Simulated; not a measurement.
# Sr5Ca3Si16 (Sr on 62 % of the Ca sites, one arrangement): spectral function in the small cell's zone, part 2 of 3

Aim: the bands of Sr5Ca3Si16 (Sr on 62 % of the Ca sites, one arrangement) unfolded onto the small cell's zone, to see what the second element does to them.

DFT, PBE, plane-wave PAW, default files, scalar-relativistic (the session's first sound run).

So far: Set-up; Relaxation.

The structure was built from a prototype and need not be the compound's stable phase.

### Step 3. Unfolding onto the small cell

The supercell folds the bands of 4 small cells together. Projecting each state on the small cell's wave vectors undoes that and gives the initial-state part of what angle-resolved photoemission maps, without matrix elements.

The input, input.yaml:

```yaml
crystal:
  lattice:
    - [4.3643890375, 4.3643890375, 0.0]
    - [2.1821945188, -6.5465835563, 6.8611965498]
    - [6.5465835563, -2.1821945188, -6.8611965498]
  atoms:
    - { symbol: Ca, position: [0.0025262831, 0.5005716756, 0.4999409524] }
    - { symbol: Sr, position: [0.5019566935, 0.7488626543, 0.7502484205] }
    - { symbol: Ca, position: [-0.0025262831, -5.90476e-05, 0.0005716756] }
    - { symbol: Sr, position: [0.4980433065, 0.2502484205, 0.2488626543] }
    - { symbol: Sr, position: [0.5, 0.6241826035, 0.1241826035] }
    - { symbol: Sr, position: [0.0, 0.8761439519, 0.3761439519] }
    - { symbol: Ca, position: [0.5, 0.1246496758, 0.6246496758] }
    - { symbol: Sr, position: [0.0, 0.3754372753, 0.8754372753] }
    - { symbol: Si, position: [0.4152906611, 0.9167153842, 0.083485302] }
    - { symbol: Si, position: [0.9086575869, 0.1675232365, 0.3386668681] }
    - { symbol: Si, position: [0.4195056514, 0.4119635984, 0.5828107581] }
    - { symbol: Si, position: [0.9176098747, 0.6665299347, 0.8332829061] }
    - { symbol: Si, position: [0.4134813626, 0.7895014024, 0.4595403768] }
    - { symbol: Si, position: [0.9190298729, 0.0427747652, 0.7122521739] }
    - { symbol: Si, position: [0.40808111, 0.2851243351, 0.9551249713] }
    - { symbol: Si, position: [0.9183597567, 0.5421323395, 0.2125344384] }
    - { symbol: Si, position: [0.5804943486, 0.0828107581, 0.9119635984] }
    - { symbol: Si, position: [0.0823901253, 0.3332829061, 0.1665299347] }
    - { symbol: Si, position: [0.5847093389, 0.583485302, 0.4167153842] }
    - { symbol: Si, position: [0.0913424131, 0.8386668681, 0.6675232365] }
    - { symbol: Si, position: [0.5865186374, 0.9595403768, 0.2895014024] }
    - { symbol: Si, position: [0.0809701271, 0.2122521739, 0.5427747652] }
    - { symbol: Si, position: [0.59191889, 0.4551249713, 0.7851243351] }
    - { symbol: Si, position: [0.0816402433, 0.7125344384, 0.0421323395] }
kpoints:
  mp_grid: { grid: [6, 4, 4] }
scf:
  occupations: { method: fermi_dirac, width: 0.05 }
  n_extra_bands: 26
hamiltonian:
  xc: pbe
  pseudopotentials: { kind: paw }
output:
  forces: true
  stress: true
  efg: { contact_densities: true }
  dos:
    projected:
      site_lists:
        Ca: [0, 2, 6]
        Sr: [1, 3, 4, 5, 7]
        Si: [8, 9, 10, 11, 12, 13, 14, 15, 16, 17, 18, 19, 20, 21, 22, 23]
    de: 0.05
    e_range: [-30, 12]
    method: { smearing: { sigma: 0.1, scheme: gaussian } }
  eigenstates:
    kpoints:
      - [0.0, 0.0, 0.0]
      - [0.08333333, -0.04166667, 0.04166667]
      - [0.16666667, -0.08333333, 0.08333333]
      - [0.25, -0.125, 0.125]
      - [0.33333333, -0.16666667, 0.16666667]
      - [0.41666667, -0.20833333, 0.20833333]
      # [... 35 more points ...]
      - [0.39324425, -0.30337788, 0.08986637]
      - [0.449422, -0.275289, 0.174133]
    e_range: [-9.0, 4.0]
    unfold: { supercell_matrix: [[1, 1, 2], [-1, 1, -1], [-1, 1, 1]] }
  write_density: true
  write_potential: true
  elf: true
  volumetric_format: npy
```

On the command line:

```console
dft run input.yaml --threads 8 --pin off --max-ram 12288MiB --backend cpu --events-out ev --progress --plain --runs-dir out
```

Numbers of over 12 decimals in the logs are rounded to 6 here.

Log:

```text
[...]
Sr: output.efg is read without spin–orbit coupling, which moves field gradients at and beside such atoms by some per cent and up to a factor of two; PAW files take it under magnetization.noncollinear and magnetization.spin_orbit
[...]
Crystal: 24 atoms, lattice volume = 522.765 Å³
Basis set: ecut = 420 eV, 10173 PW (Γ), exchange–correlation on 90×144×144 points (8 copies of the dense FFT grid, shifted against one another)
Bands: 98, of which v1, the nominal top of the filled ones, is band 72 counted from 1 (71 counted from 0)
Symmetry: 2 space group operations
[...]
k-points: 34 of 96 (time reversal used)
[...]
SCF iter   1: F=—  HF=-33353.323333 eV  |F-HF|=—  |Δ(HF+E_count)|=         —  Δρ=1.87e-3  dr2=3.04e-2  ethr=1.77e-3  ⟨swp⟩=9.6  Hψ=18226  notcnv=0  defer=187
[...]
SCF iter   7: F=-33353.325158 eV  HF=-33353.325158 eV  |F-HF|=1.71e-8  |Δ(HF+E_count)|=   3.23e-9  Δρ=1.56e-6  dr2=3.24e-8  ethr=6.94e-11  ⟨swp⟩=20.3  Hψ=28715  notcnv=0
SCF 1 converged in 7 iterations: F = -33353.325158 eV  dr2 = 3.24e-8
[...]
NSCF: frozen V_eff on 43 k-points
SCF converged after 7 iterations
Free energy (F): -33353.325158 eV
[...]
Internal energy: -33353.258131 eV  (E = F + TS)
E sigma→0 (E₀):  -33353.291645 eV
Entropy (-TS):   -0.067026 eV (-2.793 meV/atom)
Fermi energy:    8.310389 eV
[...]
--- Forces (eV/Å), atoms counted from 1 ---
  atom   1  Ca     0.00223022     0.00093231    -0.00629404
  atom   2  Sr     0.00155205     0.00167263     0.03926488
  atom   3  Ca    -0.00093231    -0.00223022     0.00629404
  atom   4  Sr    -0.00167263    -0.00155205    -0.03926488
  atom   5  Sr     0.00265566    -0.00265566     0.00000000
  atom   6  Sr     0.01318984    -0.01318984     0.00000000
  atom   7  Ca    -0.00485466     0.00485466     0.00000000
  atom   8  Sr    -0.01434493     0.01434493     0.00000000
  atom   9  Si     0.00151267    -0.00513002    -0.00251091
  atom  10  Si     0.00173047    -0.00269990    -0.00868309
  atom  11  Si    -0.00072491    -0.00533017    -0.01036783
  atom  12  Si     0.00043065     0.00022196     0.00306463
  atom  13  Si    -0.00408290    -0.01968800    -0.00754689
  atom  14  Si    -0.01015012     0.00444797    -0.01234517
  atom  15  Si     0.00833513     0.02038846     0.00368369
  atom  16  Si    -0.00496050    -0.00229722     0.00086926
  atom  17  Si     0.00533017     0.00072491     0.01036783
  atom  18  Si    -0.00022196    -0.00043065    -0.00306463
  atom  19  Si     0.00513002    -0.00151267     0.00251091
  atom  20  Si     0.00269990    -0.00173047     0.00868309
  atom  21  Si     0.01968800     0.00408290     0.00754689
  atom  22  Si    -0.00444797     0.01015012     0.01234517
  atom  23  Si    -0.02038846    -0.00833513    -0.00368369
  atom  24  Si     0.00229722     0.00496050    -0.00086926
  max |Σ_I F_I| component: 6.53e-7 eV/Å
--- Stress (GPa, compression-positive) ---
        0.994323       0.013546      -0.028093
        0.013546       0.994323      -0.028093
       -0.028093      -0.028093       0.287654
  P = ⅓ Tr σ = 0.7588 GPa (7.588 kbar)
--- PAW observables at the nuclei: V_zz in 10²¹ V/m², potentials from the cell's mean, atoms counted from 1 ---
  atom   1  Ca V_zz =    -0.492955   η = 0.0339   by run symmetry: allowed
            electrostatic potential = -2214.895311 V   contact ρ = 41253.150005 e/Å³
  atom   2  Sr V_zz =    -0.448025   η = 0.1578   by run symmetry: allowed
            electrostatic potential = -5509.030920 V   contact ρ = 401066.418219 e/Å³
  atom   3  Ca V_zz =    -0.492955   η = 0.0339   by run symmetry: allowed
            electrostatic potential = -2214.895311 V   contact ρ = 41253.150005 e/Å³
  atom   4  Sr V_zz =    -0.448025   η = 0.1578   by run symmetry: allowed
            electrostatic potential = -5509.030920 V   contact ρ = 401066.418219 e/Å³
  atom   5  Sr V_zz =    -0.843170   η = 0.6367   by run symmetry: allowed
            electrostatic potential = -5508.992595 V   contact ρ = 401066.154472 e/Å³
  atom   6  Sr V_zz =    -0.541817   η = 0.0504   by run symmetry: allowed
            electrostatic potential = -5509.019833 V   contact ρ = 401066.243415 e/Å³
  atom   7  Ca V_zz =    -0.438201   η = 0.6687   by run symmetry: allowed
            electrostatic potential = -2214.917691 V   contact ρ = 41253.127681 e/Å³
  atom   8  Sr V_zz =    -0.700942   η = 0.3698   by run symmetry: allowed
            electrostatic potential = -5509.022414 V   contact ρ = 401066.278608 e/Å³
  atom   9  Si V_zz =    +3.544451   η = 0.7289   by run symmetry: allowed
            electrostatic potential = -1360.159985 V   contact ρ = 12812.764443 e/Å³
  atom  10  Si V_zz =    +3.334360   η = 0.7174   by run symmetry: allowed
            electrostatic potential = -1360.108272 V   contact ρ = 12812.828229 e/Å³
  atom  11  Si V_zz =    +3.199445   η = 0.6989   by run symmetry: allowed
            electrostatic potential = -1360.121191 V   contact ρ = 12812.720097 e/Å³
  atom  12  Si V_zz =    +3.708110   η = 0.7589   by run symmetry: allowed
            electrostatic potential = -1360.151098 V   contact ρ = 12812.877092 e/Å³
  atom  13  Si V_zz =    +3.335345   η = 0.8542   by run symmetry: allowed
            electrostatic potential = -1360.123677 V   contact ρ = 12812.843271 e/Å³
  atom  14  Si V_zz =    +3.236023   η = 0.7393   by run symmetry: allowed
            electrostatic potential = -1360.116224 V   contact ρ = 12812.792671 e/Å³
  atom  15  Si V_zz =    +3.325286   η = 0.8712   by run symmetry: allowed
            electrostatic potential = -1360.126546 V   contact ρ = 12812.836521 e/Å³
  atom  16  Si V_zz =    +3.271970   η = 0.9860   by run symmetry: allowed
            electrostatic potential = -1360.146895 V   contact ρ = 12812.756267 e/Å³
  atom  17  Si V_zz =    +3.199445   η = 0.6989   by run symmetry: allowed
            electrostatic potential = -1360.121191 V   contact ρ = 12812.720097 e/Å³
  atom  18  Si V_zz =    +3.708110   η = 0.7589   by run symmetry: allowed
            electrostatic potential = -1360.151098 V   contact ρ = 12812.877092 e/Å³
  atom  19  Si V_zz =    +3.544451   η = 0.7289   by run symmetry: allowed
            electrostatic potential = -1360.159985 V   contact ρ = 12812.764443 e/Å³
  atom  20  Si V_zz =    +3.334360   η = 0.7174   by run symmetry: allowed
            electrostatic potential = -1360.108272 V   contact ρ = 12812.828229 e/Å³
  atom  21  Si V_zz =    +3.335345   η = 0.8542   by run symmetry: allowed
            electrostatic potential = -1360.123677 V   contact ρ = 12812.843271 e/Å³
  atom  22  Si V_zz =    +3.236023   η = 0.7393   by run symmetry: allowed
            electrostatic potential = -1360.116224 V   contact ρ = 12812.792671 e/Å³
  atom  23  Si V_zz =    +3.325286   η = 0.8712   by run symmetry: allowed
            electrostatic potential = -1360.126546 V   contact ρ = 12812.836521 e/Å³
  atom  24  Si V_zz =    +3.271970   η = 0.9860   by run symmetry: allowed
            electrostatic potential = -1360.146895 V   contact ρ = 12812.756267 e/Å³
--- Band table (eV; the first three rows and the last of 34) ---
  k-point 0: bands = [... 68 lower, 7.2509, 7.2734, 7.2797, 7.6287, 8.8036, 9.4473, 9.7585, 9.8238, ... 22 higher]
  k-point 1: bands = [... 68 lower, 7.2603, 7.5919, 7.7776, 7.8482, 8.8737, 9.0760, 9.1948, 9.5052, ... 22 higher]
  k-point 2: bands = [... 68 lower, 7.6053, 7.6172, 7.9881, 8.0126, 8.9376, 8.9780, 9.0985, 9.0993, ... 22 higher]
  k-point 33: bands = [... 68 lower, 7.8058, 7.8068, 7.9963, 8.0485, 8.1546, 8.1653, 8.8622, 8.8663, ... 22 higher]
```

Run time: 46 s. Hardware: 8 threads of INTEL XEON PLATINUM 8581C at 2.30GHz (Emerald Rapids), shared host; peak memory 3.8 GiB; 5.9 min of CPU time.

Numbers from this step:

```yaml
pressure: 0.7588 GPa
zero_of_energy: Fermi level
share_of_occupied_states_in_no_projected_shell: 0.0277 of the occupied states in the window
dos_at_the_fermi_level: 8.351 states/eV/cell
```

A(k,E), total over k along the path and E. Zero: Fermi level.

Ten even steps from '0' (0.0 eV⁻¹) to '9' (6.2 eV⁻¹), each cell a mean:
```
335323223112134443434325664465
961013421002222235448343322245
232135210000322242353512442221
234641124222200002322363100122
235432210222220013422334420100
222400000000122233322100032100
012220000000013331110000004311
211022000000244421012100010255
010002300012322222210133433433
653200244433210012356666552111
332344445431000002333200001211
102100100122110122211211000011
430122111122346643233454432222
013101333332220000110011012212
001221000000000000100001000011
000110000000000012000000432222
000002000000121110000001011000
000000200001100000000000000100
000000013320000000000010000010
000000021122100011100100000001
222222100000122210122000000000
222222100000000000111000000000
```
Columns: k along the path (Å⁻¹) from 0 to 3.83 (not evenly spaced); rows upwards: E (eV) from -8.7 to 3.47.

Peaks of A(k,E) at the labelled points: for each region the eleven nearest the zero at most, each over 6 % of that point's highest, and the highest may be left out; weight and spread sum the levels within three half widths or 0.3 eV, so near peaks share levels. Peaks of the spectral function, the first 40 of 56 rows:

| point | weight on | E (eV) | A (1/eV) | weight near the peak | rms spread of levels (eV) |
| --- | --- | --- | --- | --- | --- |
| Γ | total | -8.68 | 3.197 | 0.987 | 0 |
| Γ | total | -7.9 | 3.201 | 0.995 | 0 |
| Γ | total | -3.28 | 6.178 | 1.93 | 0.009 |
| Γ | total | -2 | 7.175 | 3.894 | 0.115 |
| Γ | total | -1.92 | 7.116 | 3.867 | 0.112 |
| Γ | total | -0.68 | 3.268 | 0.982 | 0 |
| Γ | total | 0.5 | 3.264 | 0.974 | 0 |
| Γ | total | 1.14 | 3.368 | 0.982 | 0 |
| Γ | total | 1.8 | 3.335 | 0.999 | 0.049 |
| Γ | total | 2.66 | 10.89 | 4.776 | 0.079 |
| Γ | total | 3.48 | 3.295 | 1.027 | 0.061 |
| X | total | -7.04 | 6.123 | 1.983 | 0.018 |
| X | total | -3.82 | 5.486 | 1.938 | 0.037 |
| X | total | -2.32 | 6.16 | 2.044 | 0.042 |
| X | total | -1.96 | 6.134 | 1.977 | 0.08 |
| X | total | 1.58 | 5.426 | 1.865 | 0.048 |
| X | total | 2.74 | 1.287 | 0.486 | 0.094 |
| X | total | 2.92 | 1.25 | 0.57 | 0.154 |
| X | total | 3.28 | 4.681 | 1.619 | 0.05 |
| P | total | -7.04 | 6.058 | 1.99 | 0.026 |
| P | total | -3.8 | 5.717 | 1.931 | 0.03 |
| P | total | -2.5 | 6.157 | 1.909 | 0.017 |
| P | total | -1.78 | 3.836 | 1.974 | 0.112 |
| P | total | -1.68 | 3.785 | 1.935 | 0.102 |
| P | total | 1.26 | 5.079 | 1.869 | 0.088 |
| N | total | -5.5 | 3.054 | 1 | 0.025 |
| N | total | -3.46 | 7.657 | 2.969 | 0.059 |
| N | total | -1.18 | 3.302 | 0.993 | 0.02 |
| N | total | -0.64 | 4.278 | 1.987 | 0.088 |
| N | total | -0.52 | 4.457 | 2.011 | 0.096 |
| N | total | -0.16 | 3.551 | 1.011 | 0.031 |
| N | total | 0.56 | 3.31 | 0.995 | 0.002 |
| N | total | 2.14 | 3.242 | 1.009 | 0.04 |
| N | total | 2.7 | 3.334 | 0.998 | 0.016 |
| N | total | 3.36 | 3.678 | 1.96 | 0.123 |
| M | total | -5.18 | 6.323 | 1.992 | 0.01 |
| M | total | -3.32 | 6.165 | 1.938 | 0.01 |
| M | total | -1.68 | 7.057 | 3.945 | 0.134 |
| M | total | -1.46 | 6.933 | 3.857 | 0.123 |
| M | total | 1 | 5.656 | 1.963 | 0.044 |

The DOS has structure finer than the step of the table below, so its rows give means over 1 eV, whole bins alone (the curve runs from -23.8 to 3.23 eV). Peaks (eV: height): total -22.0: 79.6, -17.0: 117; Si 3p -5.5: 5.83, -3.5: 16.5, -2.7: 9.99, -1.9: 11.8; Si 3s -10.1: 8.33, -9.0: 6.15, -7.5: 4.34, 1.1: 2.91; Sr 4d* 3.0: 7.02; Ca 3d* 3.0: 4.21.

* holds the states left over by the projection beside any projected weight of its own, shared among the starred shells. DOS against E, zero at the Fermi level; means over each step; 7 of 11 lines; values in states/eV/cell:

| E (eV) | total | Si 3p | Si 3s | Sr 4d* | Ca 3d* | Sr 5s | Ca 4s |
| --- | --- | --- | --- | --- | --- | --- | --- |
| -23 | 0 | 0 | 0 | 0 | 0 | 0 | 0 |
| -22 | 18.0 | 0.170 | 0.0223 | 0 | 0 | 0.0113 | 0.00238 |
| -21 | 0 | 0 | 0 | 0 | 0 | 0 | 0 |
| -20 | 0 | 0 | 0 | 0 | 0 | 0 | 0 |
| -19 | 0 | 0 | 0 | 0 | 0 | 0 | 0 |
| -18 | 0 | 0 | 0 | 0 | 0 | 0 | 0 |
| -17 | 30.0 | 0.692 | 0.173 | 0 | 0 | 0.0393 | 0.0235 |
| -16 | 2.8e-4 | 0 | 0 | 0 | 0 | 0 | 0 |
| -15 | 0 | 0 | 0 | 0 | 0 | 0 | 0 |
| -14 | 0 | 0 | 0 | 0 | 0 | 0 | 0 |
| -13 | 0 | 0 | 0 | 0 | 0 | 0 | 0 |
| -12 | 0 | 0 | 0 | 0 | 0 | 0 | 0 |
| -11 | 1.72 | 0.104 | 1.19 | 0.00229 | 0.00137 | 0.268 | 0.130 |
| -10 | 7.27 | 1.13 | 5.41 | 0.0159 | 0.00954 | 0.342 | 0.159 |
| -9 | 6.51 | 1.91 | 4.29 | 0.0197 | 0.0118 | 0.103 | 0.0503 |
| -8 | 4.10 | 1.62 | 2.33 | 0.0166 | 0.00994 | 0.0456 | 0.0233 |
| -7 | 4.09 | 1.84 | 2.13 | 0.0184 | 0.0111 | 0.0313 | 0.0169 |
| -6 | 4.04 | 2.32 | 1.59 | 0.0177 | 0.0106 | 0.0474 | 0.0309 |
| -5 | 3.66 | 2.42 | 1.07 | 0.0211 | 0.0127 | 0.0720 | 0.0384 |
| -4 | 11.8 | 10.5 | 0.552 | 0.0919 | 0.0551 | 0.271 | 0.154 |
| -3 | 9.88 | 8.62 | 0.428 | 0.130 | 0.0779 | 0.329 | 0.183 |
| -2 | 11.0 | 9.69 | 0.300 | 0.358 | 0.215 | 0.173 | 0.107 |
| -1 | 12.0 | 8.56 | 1.49 | 1.09 | 0.653 | 0.0981 | 0.0577 |
| 0 | 6.97 | 4.42 | 1.13 | 0.794 | 0.477 | 0.0763 | 0.0573 |
| 1 | 10.6 | 4.88 | 2.06 | 2.03 | 1.22 | 0.196 | 0.192 |
| 2 | 14.0 | 5.28 | 1.72 | 3.64 | 2.19 | 0.692 | 0.509 |

Sums over each group's atoms; a table of it gives point samples, which can step over narrow peaks. Table of DOS of the group by E, zero at the Fermi level; 7 of 8 lines; values in states/eV:

| E (eV) | Si: Si 3p | Si: Si 3s | Sr: Sr 5s | Ca: Ca 4s | Sr: Sr 5p | Ca: Ca 4p | Ca: Ca 3p |
| --- | --- | --- | --- | --- | --- | --- | --- |
| -23 | 0 | 0 | 0 | 0 | 0 | 0 | 0 |
| -22 | 0.474 | 0.0625 | 0.0315 | 0.00652 | 0 | 0 | 73.6 |
| -21 | 0 | 0 | 0 | 0 | 0 | 0 | 0 |
| -20 | 0 | 0 | 0 | 0 | 0 | 0 | 0 |
| -19 | 0 | 0 | 0 | 0 | 0 | 0 | 0 |
| -18 | 0 | 0 | 0 | 0 | 0 | 0 | 0 |
| -17 | 1.76 | 0.420 | 0.0991 | 0.0592 | 0 | 0.00778 | 0 |
| -16 | 0 | 0 | 0 | 0 | 0 | 0 | 0 |
| -15 | 0 | 0 | 0 | 0 | 0 | 0 | 0 |
| -14 | 0 | 0 | 0 | 0 | 0 | 0 | 0 |
| -13 | 0 | 0 | 0 | 0 | 0 | 0 | 0 |
| -12 | 0 | 0 | 0 | 0 | 0 | 0 | 0 |
| -11 | 0.0481 | 0.969 | 0.272 | 0.132 | 0.0114 | 0.00157 | 0 |
| -10 | 1.37 | 6.91 | 0.318 | 0.156 | 0.243 | 0.0362 | 0 |
| -9 | 2.37 | 5.21 | 0.117 | 0.0596 | 0.123 | 0.0203 | 0 |
| -8 | 1.49 | 2.16 | 0.0488 | 0.0244 | 0.0364 | 0.00709 | 0 |
| -7 | 1.85 | 2.10 | 0.0321 | 0.0176 | 0.0280 | 0.00605 | 0 |
| -6 | 1.85 | 1.41 | 0.0282 | 0.0167 | 0.0256 | 0.00628 | 0 |
| -5 | 1.70 | 0.765 | 0.0407 | 0.0246 | 0.0147 | 0.00409 | 0 |
| -4 | 12.6 | 0.626 | 0.350 | 0.199 | 0.152 | 0.0456 | 0 |
| -3 | 6.54 | 0.431 | 0.322 | 0.195 | 0.0763 | 0.0211 | 0 |
| -2 | 10.6 | 0.266 | 0.174 | 0.0997 | 0.165 | 0.0406 | 0 |
| -1 | 8.42 | 1.53 | 0.101 | 0.0575 | 0.0518 | 0.0106 | 0 |
| 0 | 5.01 | 1.21 | 0.0844 | 0.0649 | 0.0154 | 0.00370 | 0 |
| 1 | 5.61 | 2.57 | 0.178 | 0.148 | 0.0232 | 0.00691 | 0 |
| 2 | 5.18 | 1.76 | 0.699 | 0.517 | 0.0172 | 0.00482 | 0 |
| 3 | 4.08 | 1.16 | 1.21 | 0.977 | 0.0128 | 0.00376 | 0 |

Simulated valence spectra by photon energy, shown to 13 eV, since a deeper line would dwarf them at some energies; the 100 % can be that line's tail at the edge; this run's widths, added to any smearing of the DOS itself: Gaussian 0.3 eV, Lorentzian 0.1 eV plus 0.08 an eV of depth. The intensity by binding energy, zero at the Fermi level; values in % of the maximum within 13 eV:

| binding energy (eV) | 21.2 eV | 100 eV | 150 eV | 1486.7 eV | 8047.8 eV |
| --- | --- | --- | --- | --- | --- |
| -1.0 | 1.89 | 2.72 | 2.97 | 3.43 | 2.47 |
| -0.5 | 3.97 | 4.74 | 5.00 | 4.85 | 3.42 |
| 0.0 | 42.4 | 37.3 | 37.5 | 27.6 | 18.9 |
| 0.5 | 88.3 | 78.0 | 78.1 | 55.6 | 37.6 |
| 1.0 | 99.4 | 96.4 | 96.5 | 62.7 | 40.0 |
| 1.5 | 75.8 | 94.6 | 94.5 | 49.6 | 26.4 |
| 2.0 | 50.7 | 86.0 | 85.8 | 38.8 | 18.3 |
| 2.5 | 36.0 | 72.4 | 72.7 | 36.0 | 21.0 |
| 3.0 | 31.0 | 68.9 | 69.3 | 36.3 | 22.6 |
| 3.5 | 38.6 | 93.3 | 93.6 | 45.1 | 24.9 |
| 4.0 | 33.0 | 83.1 | 83.6 | 43.5 | 26.0 |
| 4.5 | 15.7 | 39.5 | 40.3 | 28.8 | 21.0 |
| 5.0 | 13.2 | 33.9 | 35.1 | 34.7 | 29.2 |
| 5.5 | 16.8 | 43.9 | 45.6 | 49.1 | 43.0 |
| 6.0 | 13.4 | 35.3 | 37.0 | 45.1 | 40.5 |
| 6.5 | 12.4 | 32.5 | 34.4 | 46.2 | 42.3 |
| 7.0 | 14.2 | 37.1 | 39.4 | 56.1 | 52.3 |
| 7.5 | 16.9 | 44.1 | 46.9 | 69.2 | 65.4 |
| 8.0 | 14.8 | 38.9 | 41.6 | 64.6 | 61.4 |
| 8.5 | 15.4 | 40.3 | 43.4 | 71.2 | 68.5 |
| 9.0 | 19.0 | 49.7 | 53.5 | 90.6 | 88.3 |
| 9.5 | 18.8 | 49.1 | 53.2 | 94.5 | 93.3 |
| 10.0 | 18.8 | 48.9 | 53.2 | 99.6 | 99.7 |
| 10.5 | 13.8 | 36.0 | 39.8 | 78.7 | 79.3 |
| 11.0 | 7.45 | 20.1 | 22.9 | 49.7 | 48.9 |
| 11.5 | - | 10.7 | 13.1 | 33.0 | 30.4 |
| 12.0 | - | 7.00 | 9.34 | 28.2 | 24.4 |
| 12.5 | - | 5.53 | 8.11 | 28.9 | 24.0 |

Maxima picked by a test of local sharpness, so broad peaks and shoulders can be missing; peaks within 0.45 eV of a curve's cut are left out. Valence peaks, by row:

| photon energy (eV) | binding energy (eV) | height (% of the maximum within 13 eV) | main shell | its share (%) |
| --- | --- | --- | --- | --- |
| 21.2 | 7.55 | 17.02 | Si 3s | 59.08 |
| 21.2 | 5.45 | 16.95 | Si 3p | 49.88 |
| 21.2 | 3.6 | 39.34 | Si 3p | 70.44 |
| 21.2 | 1.05 | 100 | Sr 4d* | 44.01 |
| 100 | 21.95 | 125.5 | Ca 3p | 98.8 |
| 100 | 17 | 38.78 | Sr 4p | 79.41 |
| 100 | 9.85 | 49.69 | Si 3s | 78.62 |
| 100 | 9.1 | 50.05 | Si 3s | 72.48 |
| 100 | 7.55 | 44.42 | Si 3s | 60.6 |
| 100 | 5.45 | 44.23 | Si 3p | 60.04 |
| 100 | 3.65 | 96.11 | Si 3p | 90.46 |
| 100 | 2.65 | 73.11 | Si 3p | 88.39 |
| 100 | 1.2 | 100 | Si 3p | 72.32 |
| 150 | 21.95 | 212.3 | Ca 3p | 98.7 |
| 150 | 17 | 98.12 | Sr 4p | 88.72 |
| 150 | 9.85 | 54.04 | Si 3s | 78.19 |
| 150 | 9.1 | 53.93 | Si 3s | 72.74 |
| 150 | 7.6 | 47.24 | Si 3s | 61.9 |
| 150 | 5.45 | 45.92 | Si 3p | 57.43 |
| 150 | 3.65 | 96.45 | Si 3p | 89.52 |
| 150 | 2.65 | 73.41 | Si 3p | 87.42 |
| 150 | 1.2 | 100 | Si 3p | 71.81 |
| 1487 | 21.9 | 230.7 | Ca 3p | 92.29 |
| 1487 | 16.95 | 770.7 | Sr 4p | 98.62 |
| 1487 | 9.95 | 100 | Si 3s | 84.99 |
| 1487 | 7.6 | 70.24 | Si 3s | 83.6 |
| 1487 | 5.5 | 49.21 | Si 3s | 73.2 |
| 1487 | 3.7 | 46.95 | Si 3p | 55.78 |
| 1487 | 2.75 | 37.76 | Si 3p | 51.42 |
| 1487 | 1.05 | 62.97 | Si 3s | 49.33 |
| 8048 | 21.9 | 65.53 | Ca 3p | 77.3 |
| 8048 | 16.95 | 639.2 | Sr 4p | 99.26 |
| 8048 | 9.95 | 100 | Si 3s | 86.92 |
| 8048 | 7.65 | 66.51 | Si 3s | 90.28 |
| 8048 | 5.55 | 43.18 | Si 3s | 85.58 |
| 8048 | 3.85 | 26.75 | Si 3s | 54.69 |
| 8048 | 2.8 | 23.64 | Si 3s | 47.35 |
| 8048 | 0.75 | 41.09 | Si 3s | 81.97 |

(Part 2 of 3 ends here.)

[Logs are printed without paths, hosts, clocks, repeated set-up lines and the standing remarks that a program may print on its own settings, such as how far it seeks lower states.]

[Hosts, paths, dates, database ids (printed as entryN), source tags and the programs' standing remarks are cut or masked in the printed files.]

[Maps of the electrostatic potential energy from the program leave out the sawtooth potential of an applied field or a dipole correction, so their vacuum need not be flat; work functions include it.]
